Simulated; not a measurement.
# Sr on Mo(100): change of the work function, part 3 of 5

How does Sr on the hollow site change the work function of Mo(100) as the layer fills?

Plane-wave DFT, PBE, built-in PAW (the session's first sound run).

So far, work function, upper face (eV): step 2 (the clean slab) 3.90; step 3 (46 atoms, coverage 0.111 ML, cell 3x3) 2.93.

## Step 4: Adsorbate added, k-mesh 5×5×1, coverage 0.25 ML

System of this step: Sr/Mo(100). The cell holds 21 atoms: 20 Mo and 1 Sr. Its edges and angles: a = 6.300 Å, b = 6.300 Å, c = 27.061 Å, α = 90.0°, β = 90.0°, γ = 90.0°. Vacuum lies along c.

Another coverage, to see how the dipoles act on each other as their distance changes.

File input.yaml:

```yaml
crystal:
  lattice:
    - [6.3, 0.0, 0.0]
    - [0.0, 6.3, 0.0]
    - [0.0, 0.0, 27.0614713179]
  atoms:
    - { symbol: Mo, position: [0.0, 0.0, 0.3325761521] }
    - { symbol: Mo, position: [0.25, 0.25, 0.3907769787] }
    - { symbol: Mo, position: [0.0, 0.0, 0.4479103294] }
    - { symbol: Mo, position: [0.25, 0.25, 0.5086719363] }
    - { symbol: Mo, position: [0.0, 0.0, 0.5598959066] }
    - { symbol: Mo, position: [0.0, 0.5, 0.3325761521] }
    - { symbol: Mo, position: [0.25, 0.75, 0.3907769787] }
    - { symbol: Mo, position: [0.0, 0.5, 0.4479103294] }
    - { symbol: Mo, position: [0.25, 0.75, 0.5086719363] }
    - { symbol: Mo, position: [0.0, 0.5, 0.5598959066] }
    - { symbol: Mo, position: [0.5, 0.0, 0.3325761521] }
    - { symbol: Mo, position: [0.75, 0.25, 0.3907769787] }
    - { symbol: Mo, position: [0.5, 0.0, 0.4479103294] }
    - { symbol: Mo, position: [0.75, 0.25, 0.5086719363] }
    - { symbol: Mo, position: [0.5, 0.0, 0.5598959066] }
    - { symbol: Mo, position: [0.5, 0.5, 0.3325761521] }
    - { symbol: Mo, position: [0.75, 0.75, 0.3907769787] }
    - { symbol: Mo, position: [0.5, 0.5, 0.4479103294] }
    - { symbol: Mo, position: [0.75, 0.75, 0.5086719363] }
    - { symbol: Mo, position: [0.5, 0.5, 0.5598959066] }
    - { symbol: Sr, position: [0.25, 0.25, 0.6674238479] }
kpoints:
  mp_grid: { grid: [5, 5, 1] }
hamiltonian:
  xc: pbe
scf:
  occupations: { method: fermi_dirac, width: 0.1 }
  convergence: { dr2_threshold: 1.0e-08 }
efield:
  axis: 3
  dipole_correction: true
  ramp_position: 0.97
  ramp_width: 0.06
relax:
  f_tol: 0.02
  max_steps: 60
  constraints: [{ sites: [0, 1, 5, 6, 10, 11, 15, 16] }]
output:
  bader: true
  dos: { projected: true, e_range: [-8, 4] }
  write_potential: true
  write_density: true
  volumetric_format: npy
  elf: true
```

Command:

```console
> dft run input.yaml --threads 4 --pin off --max-ram 12288MiB --backend cpu --events-out ev --progress --plain --runs-dir out
```

Numbers of over 12 decimals in the logs are rounded to 6 here.

Log:

```text
[...]
Crystal: 21 atoms, lattice volume = 1074.070 Å³
Basis set: ecut = 420 eV, 21047 PW (Γ), exchange–correlation on 90×90×384 points (8 copies of the dense FFT grid, shifted against one another)
Bands: 174, of which v1, the nominal top of the filled ones, is band 145 counted from 1 (144 counted from 0)
Symmetry: 8 space group operations
[...]
k-points: 6 of 25
[...]
SCF iter   1: F=—  HF=-102650.154528 eV  |F-HF|=—  |Δ(HF+E_count)|=         —  Δρ=1.35e-2  dr2=7.47e1  ethr=1.77e-3  p=0.764 e·Å  D=1.29e-1 V/Å  ΔV_dip=-3.48 eV  dr2_dipole=4.83e1  V_vac-E_F(+/−)=0.72/4.20 eV  ⟨swp⟩=13.8  Hψ=6287  notcnv=0  defer=1
[...]
SCF iter  13: F=-102648.736162 eV  HF=-102648.736162 eV  |F-HF|=1.06e-9  |Δ(HF+E_count)|=   5.43e-9  Δρ=2.22e-7  dr2=1.42e-9  ethr=3.45e-12  p=0.382 e·Å  D=6.43e-2 V/Å  ΔV_dip=-1.74 eV  dr2_dipole=1.27e-10  V_vac-E_F(+/−)=2.24/3.98 eV  ⟨swp⟩=10.5  Hψ=6691  notcnv=0
SCF 1 converged in 13 iterations: F = -102648.736162 eV  dr2 = 1.42e-9
[...]
relax step   1: F+E_penalty+E_count = -102648.73616172 eV  Δ(F+E_penalty+E_count) = +0.000e0 eV  max|allowed force component| = 1.013e0 eV/Å  Δτ_max = 0.0000 Å  (13 SCF iters, accepted)
[...]
SCF iter  10: F=-102648.959938 eV  HF=-102648.959938 eV  |F-HF|=2.47e-10  |Δ(HF+E_count)|=   4.13e-9  Δρ=2.27e-7  dr2=1.25e-9  ethr=1.00e-12  p=0.400 e·Å  D=6.74e-2 V/Å  ΔV_dip=-1.82 eV  dr2_dipole=1.29e-11  V_vac-E_F(+/−)=2.16/3.98 eV  ⟨swp⟩=13.2  Hψ=7833  notcnv=0
SCF 2 converged in 10 iterations: F = -102648.959938 eV  dr2 = 1.25e-9
[...]
relax step   2: F+E_penalty+E_count = -102648.95993791 eV  Δ(F+E_penalty+E_count) = -2.238e-1 eV  max|allowed force component| = 8.605e-1 eV/Å  Δτ_max = 0.1919 Å  (10 SCF iters, accepted)
SCF iter   1: F=—  HF=-102649.147722 eV  |F-HF|=—  |Δ(HF+E_count)|=         —  Δρ=3.64e-3  dr2=1.34e0  ethr=1.38e-3  p=0.400 e·Å  D=6.74e-2 V/Å  ΔV_dip=-1.82 eV  dr2_dipole=3.57e-1  V_vac-E_F(+/−)=2.18/4.00 eV  ⟨swp⟩=6.7  Hψ=2475  notcnv=0
[...]
SCF iter  10: F=-102649.119204 eV  HF=-102649.119204 eV  |F-HF|=4.95e-10  |Δ(HF+E_count)|=   4.95e-9  Δρ=4.40e-7  dr2=4.54e-9  ethr=3.45e-12  p=0.402 e·Å  D=6.77e-2 V/Å  ΔV_dip=-1.83 eV  dr2_dipole=2.66e-11  V_vac-E_F(+/−)=2.14/3.97 eV  ⟨swp⟩=12.7  Hψ=8385  notcnv=0
SCF 3 converged in 10 iterations: F = -102649.119204 eV  dr2 = 4.54e-9
[...]
relax step   3: F+E_penalty+E_count = -102649.11920407 eV  Δ(F+E_penalty+E_count) = -1.593e-1 eV  max|allowed force component| = 5.068e-1 eV/Å  Δτ_max = 0.1952 Å  (10 SCF iters, accepted)
[...]
relax step   4: F+E_penalty+E_count = -102649.18112119 eV  Δ(F+E_penalty+E_count) = -6.192e-2 eV  max|allowed force component| = 5.375e-2 eV/Å  Δτ_max = 0.1991 Å  (9 SCF iters, accepted)
[...]
relax step   5: F+E_penalty+E_count = -102649.17956882 eV  Δ(F+E_penalty+E_count) = +1.552e-3 eV  max|allowed force component| = 1.013e-1 eV/Å  Δτ_max = 0.0143 Å  (9 SCF iters, rejected (line search))
SCF iter   1: F=—  HF=-102649.183254 eV  |F-HF|=—  |Δ(HF+E_count)|=         —  Δρ=8.97e-4  dr2=4.22e-2  ethr=1.87e-4  p=0.391 e·Å  D=6.59e-2 V/Å  ΔV_dip=-1.78 eV  dr2_dipole=8.08e-3  V_vac-E_F(+/−)=2.19/3.97 eV  ⟨swp⟩=2.0  Hψ=1505  notcnv=0
[...]
SCF iter   9: F=-102649.182149 eV  HF=-102649.182149 eV  |F-HF|=6.84e-10  |Δ(HF+E_count)|=   6.91e-9  Δρ=3.04e-7  dr2=2.54e-9  ethr=3.45e-12  p=0.391 e·Å  D=6.59e-2 V/Å  ΔV_dip=-1.78 eV  dr2_dipole=5.54e-12  V_vac-E_F(+/−)=2.19/3.97 eV  ⟨swp⟩=11.5  Hψ=8056  notcnv=0
SCF 6 converged in 9 iterations: F = -102649.182149 eV  dr2 = 2.54e-9
relax step   6: F+E_penalty+E_count = -102649.18214920 eV  Δ(F+E_penalty+E_count) = -1.028e-3 eV  max|allowed force component| = 8.343e-3 eV/Å  Δτ_max = 0.0071 Å  (9 SCF iters, accepted)
[...]
SCF converged after 9 iterations
Free energy (F): -102649.182149 eV
[...]
Internal energy: -102648.336289 eV  (E = F + TS)
E sigma→0 (E₀):  -102648.759219 eV
Entropy (-TS):   -0.845860 eV (-40.279 meV/atom)
Fermi energy:    4.362661 eV
Dipole field:    D = 0.065897 V/Å  (p = 0.391143 e·Å, saw-weighted, corrected)
Work function:   Φ+ = 2.1907 eV   Φ− = 3.9740 eV
[...]
--- Forces (eV/Å), atoms counted from 1 ---
  atom   1  Mo    -0.01360713    -0.01360713     1.08923717
  atom   2  Mo    -0.00000000     0.00000000    -0.94905193
  atom   3  Mo     0.00187418     0.00187418     0.00197221
  atom   4  Mo    -0.00000000     0.00000000    -0.00131633
  atom   5  Mo    -0.00638116    -0.00638116    -0.00687428
  atom   6  Mo    -0.01360713     0.01360713     1.08923717
  atom   7  Mo    -0.00000000     0.00000000    -1.10165120
  atom   8  Mo     0.00187418    -0.00187418     0.00197221
  atom   9  Mo    -0.00000000     0.00000000     0.00138142
  atom  10  Mo    -0.00638116     0.00638116    -0.00687428
  atom  11  Mo     0.01360713    -0.01360713     1.08923717
  atom  12  Mo    -0.00000000     0.00000000    -1.10165120
  atom  13  Mo    -0.00187418     0.00187418     0.00197221
  atom  14  Mo     0.00000000    -0.00000000     0.00138142
  atom  15  Mo     0.00638116    -0.00638116    -0.00687428
  atom  16  Mo     0.01360713     0.01360713     1.08923717
  atom  17  Mo    -0.00000000    -0.00000000    -1.20248665
  atom  18  Mo    -0.00187418    -0.00187418     0.00197221
  atom  19  Mo     0.00000000     0.00000000     0.00834331
  atom  20  Mo     0.00638116     0.00638116    -0.00687428
  atom  21  Sr     0.00000000    -0.00000000     0.00766862
  max |Σ_I F_I| component: 4.21e-5 eV/Å
--- Band table (eV; the first three rows and the last of 6) ---
  k-point 0: bands = [... 141 lower, 4.2150, 4.2150, 4.2823, 4.3299, 4.3299, 4.6359, 4.6728, 5.0748, ... 25 higher]
  k-point 1: bands = [... 141 lower, 4.3176, 4.3608, 4.4044, 4.4618, 4.4891, 4.5049, 4.8160, 4.8223, ... 25 higher]
  k-point 2: bands = [... 141 lower, 4.2167, 4.2426, 4.2739, 4.4556, 4.5554, 4.6833, 4.7462, 4.7854, ... 25 higher]
  k-point 5: bands = [... 141 lower, 3.9640, 4.1029, 4.1344, 4.1705, 4.2473, 4.3045, 4.3086, 4.3231, ... 25 higher]
--- Relaxed structure (6 steps of the walk, 5 accepted, 0 SCFs on fresh bases) ---
  F+E_penalty+E_count = -102649.18214920 eV   max|allowed force component| = 8.343e-3 eV/Å
  atoms:
    - { symbol: Mo, position: [0.0, 0.0, 0.332576] }
    - { symbol: Mo, position: [0.25, 0.25, 0.390777] }
    - { symbol: Mo, position: [0.00155906, 0.00155906, 0.448150] }
    - { symbol: Mo, position: [0.25, 0.25, 0.510898] }
    - { symbol: Mo, position: [-0.013714, -0.013714, 0.560836] }
    - { symbol: Mo, position: [0.0, 0.5, 0.332576] }
    - { symbol: Mo, position: [0.25, 0.75, 0.390777] }
    - { symbol: Mo, position: [0.00155906, 0.498441, 0.448150] }
    - { symbol: Mo, position: [0.25, 0.75, 0.508218] }
    - { symbol: Mo, position: [-0.013714, 0.513714, 0.560836] }
    - { symbol: Mo, position: [0.5, 0.0, 0.332576] }
    - { symbol: Mo, position: [0.75, 0.25, 0.390777] }
    - { symbol: Mo, position: [0.498441, 0.00155906, 0.448150] }
    - { symbol: Mo, position: [0.75, 0.25, 0.508218] }
    - { symbol: Mo, position: [0.513714, -0.013714, 0.560836] }
    - { symbol: Mo, position: [0.5, 0.5, 0.332576] }
    - { symbol: Mo, position: [0.75, 0.75, 0.390777] }
    - { symbol: Mo, position: [0.498441, 0.498441, 0.448150] }
    - { symbol: Mo, position: [0.75, 0.75, 0.506122] }
    - { symbol: Mo, position: [0.513714, 0.513714, 0.560836] }
    - { symbol: Sr, position: [0.25, 0.25, 0.645824] }
--- Bader charges: 21 sites ---
  site symbol  charge [e]  shift [e]
     0     Mo     -0.0703     0.0000
     1     Mo      0.0426     0.0000
     2     Mo      0.0659     0.0000
     3     Mo      0.0269     0.0000
     4     Mo     -0.3079     0.0000
     5     Mo     -0.0703     0.0000
     6     Mo      0.0414     0.0000
     7     Mo      0.0659     0.0000
     8     Mo      0.0383     0.0000
     9     Mo     -0.3079     0.0000
    10     Mo     -0.0703     0.0000
    11     Mo      0.0413     0.0000
    12     Mo      0.0659     0.0000
    13     Mo      0.0384     0.0000
    14     Mo     -0.3079     0.0000
    15     Mo     -0.0703     0.0000
    16     Mo      0.0431     0.0000
    17     Mo      0.0659     0.0000
    18     Mo      0.0416     0.0001
    19     Mo     -0.3079     0.0000
    20     Sr      0.9355     0.0000
  estimated error of the sums over rays = 5.8e-4 e
```

It took 4.8 min on 4 threads of Arm Neoverse V2, shared host; peak memory 4 GiB; 19 min of CPU time.

Relaxation path:

```
step  energy less that of the first step (eV)  largest force component (eV/Å)
   1                                   0.0000                          1.0128
   2                                  -0.2238                          0.8605
   3                                  -0.3830                          0.5068
   4                                  -0.4450                          0.0537
   5                                  -0.4434                          0.1013
   6                                  -0.4460                          0.0083
```

Relaxation step 5 was tried and not accepted.

The run keeps the 8 symmetry operations that it works with, so distortions that break them were not tested.

The atoms that moved most (Å):

```
atom      dx      dy      dz  length
Sr21   0.000   0.000  -0.585   0.585
Mo20   0.086   0.086   0.025   0.125
Mo15   0.086  -0.086   0.025   0.125
Mo10  -0.086   0.086   0.025   0.125
 Mo5  -0.086  -0.086   0.025   0.125
Mo19   0.000   0.000  -0.069   0.069
 Mo4   0.000   0.000   0.060   0.060
 Mo3   0.010   0.010   0.006   0.015
```

The relaxed structure:

```xyz
21
Lattice="6.3000 0.0000 0.0000 0.0000 6.3000 0.0000 0.0000 0.0000 27.0615" Properties=species:S:1:pos:R:3
Mo    0.0000    0.0000    9.0000
Mo    1.5750    1.5750   10.5750
Mo    0.0098    0.0098   12.1276
Mo    1.5750    1.5750   13.8256
Mo   -0.0864   -0.0864   15.1771
Mo    0.0000    3.1500    9.0000
Mo    1.5750    4.7250   10.5750
Mo    0.0098    3.1402   12.1276
Mo    1.5750    4.7250   13.7531
Mo   -0.0864    3.2364   15.1771
Mo    3.1500    0.0000    9.0000
Mo    4.7250    1.5750   10.5750
Mo    3.1402    0.0098   12.1276
Mo    4.7250    1.5750   13.7531
Mo    3.2364   -0.0864   15.1771
Mo    3.1500    3.1500    9.0000
Mo    4.7250    4.7250   10.5750
Mo    3.1402    3.1402   12.1276
Mo    4.7250    4.7250   13.6964
Mo    3.2364    3.2364   15.1771
Sr    1.5750    1.5750   17.4769
```

This step gave:

```yaml
energy_at_zero_smearing: -102648.7592 eV
work_function_upper_face: 2.191 eV
work_function_lower_face: 3.974 eV
dipole_along_the_normal: 0.3911 e·Å
step_between_the_vacuum_levels: -1.783 eV
```

The density of states has structure finer than the step of the table below, so its rows give means over 0.25 eV, whole bins alone (the curve runs from -8 to 1.56 eV). Peaks (eV: height): -3.520: 57.3, -3.430: 48.3, -3.040: 49.8, -2.710: 73.0, 1.020: 48.3, 1.140: 49.6, 1.530: 48.3.

Table of density of states by energy, zero at the Fermi level; means over each step:

energy (eV), density of states (states/eV a cell) and a bar:
```
    -6.75        0.0 
    -6.50        0.3 
    -6.25        1.4 #
    -6.00        1.3 #
    -5.75        2.3 ##
    -5.50        1.4 #
    -5.25        1.1 #
    -5.00        6.4 #####
    -4.75       13.7 ###########
    -4.50       21.2 #################
    -4.25       20.4 #################
    -4.00       18.5 ###############
    -3.75       19.1 ################
    -3.50       36.4 ##############################
    -3.25       28.3 #######################
    -3.00       26.3 ######################
    -2.75       33.0 ###########################
    -2.50       17.6 ###############
    -2.25       27.4 #######################
    -2.00       31.4 ##########################
    -1.75       26.3 ######################
    -1.50       22.8 ###################
    -1.25       26.5 ######################
    -1.00       23.1 ###################
    -0.75       26.1 ######################
    -0.50       18.1 ###############
    -0.25       20.7 #################
     0.00       32.1 ##########################
     0.25       18.7 ###############
     0.50       19.1 ################
     0.75       27.2 ######################
     1.00       33.5 ############################
     1.25       33.3 ###########################
```

Projected DOS per atom over height of the atomic layer and energy from the Fermi level. Layers: Mo4 Mo4 Mo4 Mo4 Mo4 Sr from below.

Ten even steps from '_' (0.00 states/eV) to '@' (2.57 states/eV), each cell a mean:
```
%%**++++==..
##++**==**::
==::--::==..
@@::--::**..
**....::++..
##--::--%%..
++------**::
++======++..
**++==++++__
==++==++--__
--**++##==__
++####**==__
..======--__
..==**==..__
..--====..__
____________
____________
____________
____________
____________
____________
____________
```
Columns: height of the atomic layer (Å) from 9 to 17.5 (not evenly spaced); rows upwards: energy from the Fermi level (eV) from -7.96 to 1.54.

Valence density in the ca plane at fractional y = 0.250, with atoms of Mo and Sr within 0.2 Å of it. It is the smooth field of the valence electrons, not physical close to the nuclei.

Values in e/Å³, 9 rows by 16 columns, each cell a mean:
```
0.1 0.3 0.5 0.3 0.3 0.5 0.3 0.1 0.1 0.0 0.0 0.0 0.0 0.0 0.0 0.0
0.1 0.8 4.4 0.8 0.5 4.2 1.4 0.1 0.0 0.0 0.0 0.0 0.0 0.0 0.0 0.0
0.1 1.0 5.3 1.0 0.6 5.0 1.7 0.1 0.0 0.0 0.0 0.0 0.0 0.0 0.0 0.0
0.1 0.3 0.9 0.4 0.3 0.9 0.4 0.1 0.1 0.0 0.0 0.0 0.0 0.0 0.0 0.0
0.2 0.3 0.3 0.3 0.2 0.3 0.3 0.2 0.1 0.1 0.0 0.0 0.0 0.0 0.0 0.0
0.1 0.5 1.9 0.5 0.3 1.7 0.8 0.2 0.5 1.3 0.2 0.0 0.0 0.0 0.0 0.0
0.1 1.1 5.9 1.1 0.5 5.4 2.3 0.1 1.2 2.2 0.5 0.0 0.0 0.0 0.0 0.0
0.1 0.6 2.9 0.6 0.4 2.7 1.1 0.2 0.7 1.7 0.3 0.0 0.0 0.0 0.0 0.0
0.2 0.3 0.3 0.3 0.3 0.3 0.3 0.2 0.1 0.2 0.0 0.0 0.0 0.0 0.0 0.0
```
Columns run along c (16.0 Å, from fractional 0.31 to 0.90 of the cell), rows up along a (6.3 Å). Atoms in or near the plane, at fractional coordinates: Mo at (0.39, 0.25), Mo at (0.51, 0.25), Mo at (0.39, 0.75), Mo at (0.51, 0.75), Sr at (0.65, 0.25).

Electrostatic potential energy in the ca plane at fractional y = 0.250, with atoms of Mo and Sr within 0.2 Å of it. With pseudopotentials it is smooth inside the atoms' cores, unlike the true potential.

Ten even steps from '0' (-72 eV) to '9' (8 eV), each cell a mean:
```
99999999999999999999999999999999999999999999
99999767899998767899999999999999999999999999
99997422589996323689999999999999999999999999
99996100279984000489999999999999999999999999
99996100379984000489999999999999999999999999
99997422589996323689999999999999999999999999
99999867899998767899999999999999999999999999
99999999999999999999999999999999999999999999
99999999999999999999999999999999999999999999
99999888999999888999999988889999999999999999
99998644789998645799999863478999999999999999
99997200479996201489998610047899999999999999
99996100279985100379998500027899999999999999
99997300479996201489998610047899999999999999
99998645789998645799999863478999999999999999
99999888999999888999999988889999999999999999
99999999999999999999999999999999999999999999
```
Columns run along c (16.0 Å, from fractional 0.31 to 0.90 of the cell; values clipped at the 3rd and 97th percentile), rows up along a (6.3 Å). Atoms in or near the plane, at fractional coordinates: Mo at (0.39, 0.25), Mo at (0.51, 0.25), Mo at (0.39, 0.75), Mo at (0.51, 0.75), Sr at (0.65, 0.25).

ELF in the ca plane at fractional y = 0.250, with atoms of Mo and Sr within 0.2 Å of it. It is the smooth field of the valence electrons, not physical close to the nuclei.

Values, 9 rows by 16 columns, each cell a mean:
```
0.36 0.36 0.24 0.38 0.39 0.25 0.34 0.37 0.39 0.20 0.13 0.12 0.05 0.01 0.00 0.00
0.38 0.34 0.63 0.34 0.32 0.62 0.38 0.35 0.32 0.29 0.15 0.05 0.01 0.00 0.00 0.00
0.38 0.34 0.62 0.35 0.31 0.61 0.39 0.34 0.30 0.28 0.14 0.04 0.01 0.00 0.00 0.00
0.37 0.35 0.30 0.36 0.38 0.30 0.32 0.37 0.39 0.25 0.14 0.10 0.04 0.01 0.00 0.00
0.35 0.40 0.28 0.42 0.41 0.29 0.40 0.41 0.27 0.15 0.08 0.15 0.12 0.03 0.00 0.00
0.37 0.34 0.43 0.34 0.36 0.42 0.34 0.38 0.38 0.76 0.31 0.12 0.21 0.06 0.01 0.00
0.38 0.34 0.59 0.34 0.27 0.58 0.43 0.25 0.56 0.44 0.52 0.10 0.24 0.09 0.01 0.00
0.38 0.34 0.55 0.34 0.33 0.53 0.37 0.35 0.45 0.78 0.38 0.12 0.22 0.07 0.01 0.00
0.35 0.39 0.26 0.41 0.40 0.27 0.38 0.42 0.24 0.26 0.09 0.14 0.14 0.03 0.00 0.00
```
Columns run along c (16.0 Å, from fractional 0.31 to 0.90 of the cell), rows up along a (6.3 Å). Atoms in or near the plane, at fractional coordinates: Mo at (0.39, 0.25), Mo at (0.51, 0.25), Mo at (0.39, 0.75), Mo at (0.51, 0.75), Sr at (0.65, 0.25).

The relaxation took 6 steps and lowered the energy by 0.45 eV; the largest force on the free atoms ends at 0.0083 eV/Å.

By hand: a sheet of dipoles makes a step −p/(ε₀A) in the electron's potential. With e/ε₀ = 180.95 V·Å, p = 0.3911 e·Å and A = 39.69 Å², that is −180.95 × (0.3911) / 39.69 = -1.783 eV, and the two vacuum levels of the run differ by -1.783 eV.

The covered face has 2.19 eV, -1.71 eV against the clean one; the bare back face has moved by -0.02 eV, a measure of how thin the slab is.

[end of part 3 of 5]

[Logs are printed without paths, hosts, clocks, repeated set-up lines and the standing remarks that a program may print on its own settings, such as how far it seeks lower states.]

[Hosts, paths, dates, database ids (printed as entryN), source tags and the programs' standing remarks are cut or masked in the printed files.]

[Maps of the electrostatic potential energy from the program leave out the sawtooth potential of an applied field or a dipole correction, so their vacuum need not be flat; planar profiles and work functions include it.]

[The density of states shown here was stored with 400 of the rows of the run's finer table, so its peaks can read low, often by over a quarter, or be missed, and its means over a window can be off by a tenth or more.]
